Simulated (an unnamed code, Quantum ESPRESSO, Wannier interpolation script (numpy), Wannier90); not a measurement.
# 1T ReF2 monolayer: intrinsic Hall effects, part 2 of 3

Aim: the intrinsic anomalous Hall and Nernst conductivities of 1T ReF2 monolayer, and how far they are converged.

Quantum ESPRESSO and Wannier90; PBE with U = 0.75 eV on Re, plane waves, spinors with spin–orbit coupling; Wannier interpolation.

So far. Step 4 (The state with spin–orbit coupling): The largest moment ends at 0.41 μB, far under the largest typed one.

## (8) Wannier90

Level of this step: PBE+U plane-wave DFT on spinors with spin-orbit coupling, PseudoDojo norm-conserving fully relativistic potentials; Wannier functions (Wannier90).

The subspace is chosen for smoothness across the zone with the frozen states kept; with no localisation steps the functions are the projections of the trial orbitals on that subspace.

Contents of w.win:

```
num_wann = 28
num_bands = 94
exclude_bands = 1-8
dis_win_max = 29.85
dis_froz_max = 2.37
dis_num_iter = 100
dis_conv_tol = 1e-7
dis_mix_ratio = 0.8
num_iter = 0
conv_tol = 1e-6
conv_window = 4
num_print_cycles = 50
guiding_centres = true
spinors = true
spn_formatted = true
write_u_matrices = true
begin projections
f=-0.000000,0.000000,0.500000:s;d
f=0.333333,0.666667,0.607172:s;p
f=0.666667,0.333333,0.392828:s;p
end projections
begin unit_cell_cart
ang
 2.71999879 -0.00000000 -0.00000000
 -1.35999939 2.35558805 0.00000000
 -0.00000000 -0.00000000 15.40000000
end unit_cell_cart
begin atoms_frac
Re -0.00000000 0.00000000 0.50000000
F 0.33333333 0.66666667 0.60717199
F 0.66666667 0.33333333 0.39282801
end atoms_frac
mp_grid = 6 6 1
begin kpoints
 0.0000000000 0.0000000000 0.0000000000
 0.0000000000 0.1666666667 0.0000000000
 0.0000000000 0.3333333333 0.0000000000
 ... (the rest of the uniform mesh)
end kpoints
```

The run is started by

```sh
$ OMP_NUM_THREADS=1 mpirun -n 4 wannier90.x w > wannier90.out
```

What it wrote:

```text
[excerpt: banners, tables of k-points and intermediate centres left out]
                                    SYSTEM
                                    ------
                              Lattice Vectors (Ang)
                    a_1     2.719999  -0.000000  -0.000000
                    a_2    -1.359999   2.355588   0.000000
                    a_3    -0.000000  -0.000000  15.400000
                   Unit Cell Volume:      98.67083  (Ang^3)
                        Reciprocal-Space Vectors (Ang^-1)
                    b_1     2.309996   1.333677   0.000000
                    b_2     0.000000   2.667353   0.000000
                    b_3     0.000000   0.000000   0.407999
 *----------------------------------------------------------------------------*
 |   Site       Fractional Coordinate          Cartesian Coordinate (Ang)     |
 +----------------------------------------------------------------------------+
 | re   1   0.00000   0.00000   0.50000   |   -0.00000   0.00000   7.70000    |
 | f    1   0.33333   0.66667   0.60717   |   -0.00000   1.57039   9.35045    |
 | f    2   0.66667   0.33333   0.39283   |    1.36000   0.78520   6.04955    |
 *----------------------------------------------------------------------------*
                                ------------
[... cut ...]
  WF centre and spread   10  ( -0.000129, -0.000008,  7.700000 )     1.24425147
  WF centre and spread   11  ( -0.000111, -0.000008,  7.700000 )     1.30390576
  WF centre and spread   12  (  0.000140, -0.000022,  7.699999 )     1.24425108
  WF centre and spread   13  ( -0.000012,  1.570399,  9.340175 )     0.40245572
  WF centre and spread   14  ( -0.000012,  1.570399,  9.340354 )     0.39784032
  WF centre and spread   15  ( -0.000000,  1.570392,  9.323446 )     0.52983876
  WF centre and spread   16  ( -0.000000,  1.570392,  9.321644 )     0.53841709
  WF centre and spread   17  (  0.000009,  1.572896,  9.324335 )     0.51859285
  WF centre and spread   18  (  0.000013,  1.572443,  9.325729 )     0.51974173
  WF centre and spread   19  (  0.000002,  1.567855,  9.324334 )     0.51859588
  WF centre and spread   20  ( -0.000003,  1.568315,  9.325729 )     0.51974215
  WF centre and spread   21  (  1.360011,  0.785189,  6.059824 )     0.40245444
  WF centre and spread   22  (  1.360011,  0.785190,  6.059647 )     0.39784146
  WF centre and spread   23  (  1.360000,  0.785195,  6.076554 )     0.52983792
  WF centre and spread   24  (  1.360000,  0.785195,  6.078356 )     0.53841791
  WF centre and spread   25  (  1.359987,  0.782692,  6.075666 )     0.51859547
  WF centre and spread   26  (  1.359991,  0.783146,  6.074271 )     0.51974200
  WF centre and spread   27  (  1.360001,  0.787734,  6.075665 )     0.51859283
  WF centre and spread   28  (  1.359997,  0.787274,  6.074271 )     0.51974182
  Sum of centres and spreads ( 10.880130, 18.844321,215.599998 )    25.65852776
         Spreads (Ang^2)       Omega I      =    20.015707866
        ================       Omega D      =     0.127786834
                               Omega OD     =     5.515033009
    Final Spread (Ang^2)       Omega Total  =    25.658527709
 Writing checkpoint file w.chk... done
 *---------------------------------------------------------------------------*
 |                               PLOTTING                                    |
 *---------------------------------------------------------------------------*
 *===========================================================================*
 *===========================================================================*
 All done: wannier90 exiting
```

Wannier90's subspace iteration was stopped at its cap, which is common practice; the check of the interpolation is the first test of the model.

This step gave:

- gauge-invariant spread: 20.02 Å²
- diagonal spread: 0.1278 Å²
- off-diagonal spread: 5.515 Å²
- total spread: 25.66 Å²

## (9) Check of the interpolation

Before any sum the model is held against the path.

Contents of w.win:

```
(the same file with)
geninterp = true
```

The run is started by

```sh
$ OMP_NUM_THREADS=1 postw90.x w > geninterp.out
```

What it wrote:

```text
[excerpt: banners, tables of k-points and intermediate centres left out]
                                    SYSTEM
                                    ------
                              Lattice Vectors (Ang)
                    a_1     2.719999  -0.000000  -0.000000
                    a_2    -1.359999   2.355588   0.000000
                    a_3    -0.000000  -0.000000  15.400000
                   Unit Cell Volume:      98.67083  (Ang^3)
                        Reciprocal-Space Vectors (Ang^-1)
                    b_1     2.309996   1.333677   0.000000
                    b_2     0.000000   2.667353   0.000000
                    b_3     0.000000   0.000000   0.407999
 *----------------------------------------------------------------------------*
 |   Site       Fractional Coordinate          Cartesian Coordinate (Ang)     |
 +----------------------------------------------------------------------------+
 | re   1   0.00000   0.00000   0.50000   |   -0.00000   0.00000   7.70000    |
 | f    1   0.33333   0.66667   0.60717   |   -0.00000   1.57039   9.35045    |
 | f    2   0.66667   0.33333   0.39283   |    1.36000   0.78520   6.04955    |
 *----------------------------------------------------------------------------*
 *-------------------------------- POSTW90 -----------------------------------*
 |  Number of Wannier Functions               :                28             |
 |  Number of electrons per state             :                 1             |
 |  Scissor shift applied to conduction bands :             0.000             |
 |  Number of valence bands                   :       not defined             |
 |  Fermi energy (eV)                         :             0.000             |
 |  Output verbosity (1=low, 5=high)          :                 1             |
[... cut ...]
 *----------------------------------------------------------------------------*
 *----------------------------------------------------------------------------*
 *------------------------Generic Band Interpolation--------------------------*
 |  Compute Properties at given k-points      :                 T             |
 |  Calculate band gradients                  :                 F             |
 |  Write data into a single file             :                 T             |
 *----------------------------------------------------------------------------*
 *---------------------------------- K-MESH ----------------------------------*
 +----------------------------------------------------------------------------+
 |                    Distance to Nearest-Neighbour Shells                    |
 |                    ------------------------------------                    |
 |          Shell             Distance (Ang^-1)          Multiplicity         |
 |          -----             -----------------          ------------         |
 +----------------------------------------------------------------------------+
 | The b-vectors are chosen automatically                                     |
 | The following shells are used:                       1,  2                 |
 +----------------------------------------------------------------------------+
 |                        Shell   # Nearest-Neighbours                        |
 |                        -----   --------------------                        |
 |                          1               2                                 |
 |                          2               6                                 |
 +----------------------------------------------------------------------------+
 | Completeness relation is fully satisfied [Eq. (B1), PRB 56, 12847 (1997)]  |
 +----------------------------------------------------------------------------+
 |                  b_k Vectors (Ang^-1) and Weights (Ang^2)                  |
 |                  ----------------------------------------                  |
 |            No.         b_k(x)      b_k(y)      b_k(z)        w_b           |
 |            ---        --------------------------------     --------        |
 +----------------------------------------------------------------------------+
 |                           b_k Directions (Ang^-1)                          |
 |                           -----------------------                          |
 |            No.           x           y           z                         |
 |            ---        --------------------------------                     |
 +----------------------------------------------------------------------------+
 Reading restart information from file w.chk :
 written on   at 21:14:52 ... done
 *---------------------------------------------------------------------------*
 |                      Generic Band Interpolation routines                  |
 *---------------------------------------------------------------------------*
 |                                All done.                                  |
 *---------------------------------------------------------------------------*
 *===========================================================================*
 *===========================================================================*
 All done: postw90 exiting
```

Wannier model against the run's bands. Electronic bands along the path, in eV, zero at the Fermi level; # counts the bands kept:

```tsv
point	#10	#11	#12	#13	#14	#15	#16	#17
Γ	-4.52	-2.43	-2.19	-1.73	-1.47	0.18	0.37	1.00
halfway	-4.15	-2.62	-2.40	-0.43	-0.12	0.10	0.60	0.94
M	-4.98	-0.55	0.09	0.64	1.02	1.39	1.41	3.08
halfway	-3.88	-0.51	-0.05	0.37	0.57	1.03	1.16	1.55
K	-2.10	-2.05	-1.86	-0.18	0.25	0.44	1.02	1.08
halfway	-3.33	-3.18	-3.05	-0.26	0.33	0.68	0.99	1.19
Γ	-4.52	-2.43	-2.19	-1.73	-1.47	0.18	0.37	1.00
```

The same for DFT:

```tsv
point	#10	#11	#12	#13	#14	#15	#16	#17
Γ	-4.52	-2.43	-2.19	-1.73	-1.47	0.18	0.37	1.00
M	-4.98	-0.55	0.09	0.64	1.02	1.39	1.41	3.08
K	-2.10	-2.05	-1.86	-0.18	0.25	0.44	1.02	1.08
Γ	-4.52	-2.43	-2.19	-1.73	-1.47	0.18	0.37	1.00
```

This step gave:

| Property | Result |
| --- | --- |
| miss along the path near the Fermi energy, r.m.s. | 0.0591 eV |
| miss along the path near the Fermi energy, largest | 0.2865 eV |

## (10) Hall conductivity by postw90

postw90 sums the same curvature point by point at zero temperature, here on a coarse mesh as a check of size and sign.

Contents of w.win:

```
(the same file with)
berry = true
berry_task = ahc
berry_kmesh = 66 66 1
berry_curv_adpt_kmesh = 5
berry_curv_adpt_kmesh_thresh = 100
fermi_energy_min = -0.2278
fermi_energy_max = 1.7722
fermi_energy_step = 0.1
```

The run is started by

```sh
$ OMP_NUM_THREADS=1 mpirun -n 4 postw90.x w > ahc.out
```

What it wrote:

```text
[excerpt: banners, tables of k-points and intermediate centres left out]
                                    SYSTEM
                                    ------
                              Lattice Vectors (Ang)
                    a_1     2.719999  -0.000000  -0.000000
                    a_2    -1.359999   2.355588   0.000000
                    a_3    -0.000000  -0.000000  15.400000
                   Unit Cell Volume:      98.67083  (Ang^3)
                        Reciprocal-Space Vectors (Ang^-1)
                    b_1     2.309996   1.333677   0.000000
                    b_2     0.000000   2.667353   0.000000
                    b_3     0.000000   0.000000   0.407999
 *----------------------------------------------------------------------------*
 |   Site       Fractional Coordinate          Cartesian Coordinate (Ang)     |
 +----------------------------------------------------------------------------+
 | re   1   0.00000   0.00000   0.50000   |   -0.00000   0.00000   7.70000    |
 | f    1   0.33333   0.66667   0.60717   |   -0.00000   1.57039   9.35045    |
 | f    2   0.66667   0.33333   0.39283   |    1.36000   0.78520   6.04955    |
 *----------------------------------------------------------------------------*
 *-------------------------------- POSTW90 -----------------------------------*
 |  Number of Wannier Functions               :                28             |
 |  Number of electrons per state             :                 1             |
 |  Scissor shift applied to conduction bands :             0.000             |
 |  Number of valence bands                   :       not defined             |
 |  Fermi energy     :      21 steps from   -0.228 to    1.772 eV             |
 |  Output verbosity (1=low, 5=high)          :                 1             |
[... cut ...]
 ==========    -0.0891    -0.0294   363.8191
 Fermi energy (ev):    0.7722
  Points triggering refinement:    1( 0.02%)
 AHC (S/cm)       x          y          z
 ==========    -0.0019     0.3163    39.9380
 Fermi energy (ev):    0.8722
  Points triggering refinement:    0( 0.00%)
 AHC (S/cm)       x          y          z
 ==========     0.1631     0.0794  -342.7701
 Fermi energy (ev):    0.9722
  Points triggering refinement:    1( 0.02%)
 AHC (S/cm)       x          y          z
 ==========    -0.0989    -0.0528  -514.1020
 Fermi energy (ev):    1.0722
  Points triggering refinement:    2( 0.05%)
 AHC (S/cm)       x          y          z
 ==========    -0.2848    -0.1887  -520.9896
 Fermi energy (ev):    1.1722
  Points triggering refinement:    3( 0.07%)
 AHC (S/cm)       x          y          z
 ==========    -0.3006     0.1164  -269.3599
 Fermi energy (ev):    1.2722
  Points triggering refinement:    0( 0.00%)
 AHC (S/cm)       x          y          z
 ==========    -0.1255    -0.4462  -175.8502
 Fermi energy (ev):    1.3722
  Points triggering refinement:   26( 0.60%)
 AHC (S/cm)       x          y          z
 ==========     0.8379     0.0026   152.0617
 Fermi energy (ev):    1.4722
  Points triggering refinement:   24( 0.55%)
 AHC (S/cm)       x          y          z
 ==========     0.5707     0.0923   564.4612
 Fermi energy (ev):    1.5722
  Points triggering refinement:    7( 0.16%)
 AHC (S/cm)       x          y          z
 ==========    -0.1142    -0.1608   536.8800
 Fermi energy (ev):    1.6722
  Points triggering refinement:    8( 0.18%)
 AHC (S/cm)       x          y          z
 ==========    -0.0368    -0.2606   492.3222
 Fermi energy (ev):    1.7722
  Points triggering refinement:   25( 0.57%)
 AHC (S/cm)       x          y          z
 ==========    -0.1824    -0.0420   429.1470
 *===========================================================================*
 *===========================================================================*
 All done: postw90 exiting
```

T = 0 K, mesh [66, 66, 1]. Table of anomalous Hall conductivity, xy by shift of the Fermi energy, zero at the Fermi energy typed for the model:

```tsv
shift of the Fermi energy (eV)	anomalous Hall conductivity, xy (e²/h)
-1.000	0.694
-0.900	0.607
-0.800	1.14
-0.700	1.29
-0.600	1.31
-0.500	1.54
-0.400	1.58
-0.300	1.76
-0.200	1.93
-0.100	1.45
0.000	0.159
0.100	-1.36
0.200	-2.04
0.300	-2.07
0.400	-1.07
0.500	-0.699
0.600	0.605
0.700	2.24
0.800	2.13
0.900	1.96
1.000	1.71
```

The scan is centred on the Fermi energy typed for the model. At zero temperature and on this coarse mesh it is a rough check.

[end of part 2 of 3]

[Logs and program files are shortened in this print: banners, set-up blocks, solver, clock and traceback lines can be left out without a mark of their own.]

[Logs are printed without paths, hosts, clocks, repeated set-up lines and the standing remarks that a program may print on its own settings, such as how far it seeks lower states.]

[Hosts, paths, dates, database ids (printed as entryN), source tags and the programs' standing remarks are cut or masked in the printed files.]

[Where a cell is said to come from a database of computed structures, the database is the Materials Project.]

[Lattice constants of own cells that a recipe calls measured were typed without a cited source.]

[This study's Quantum ESPRESSO runs used version 7.5.]
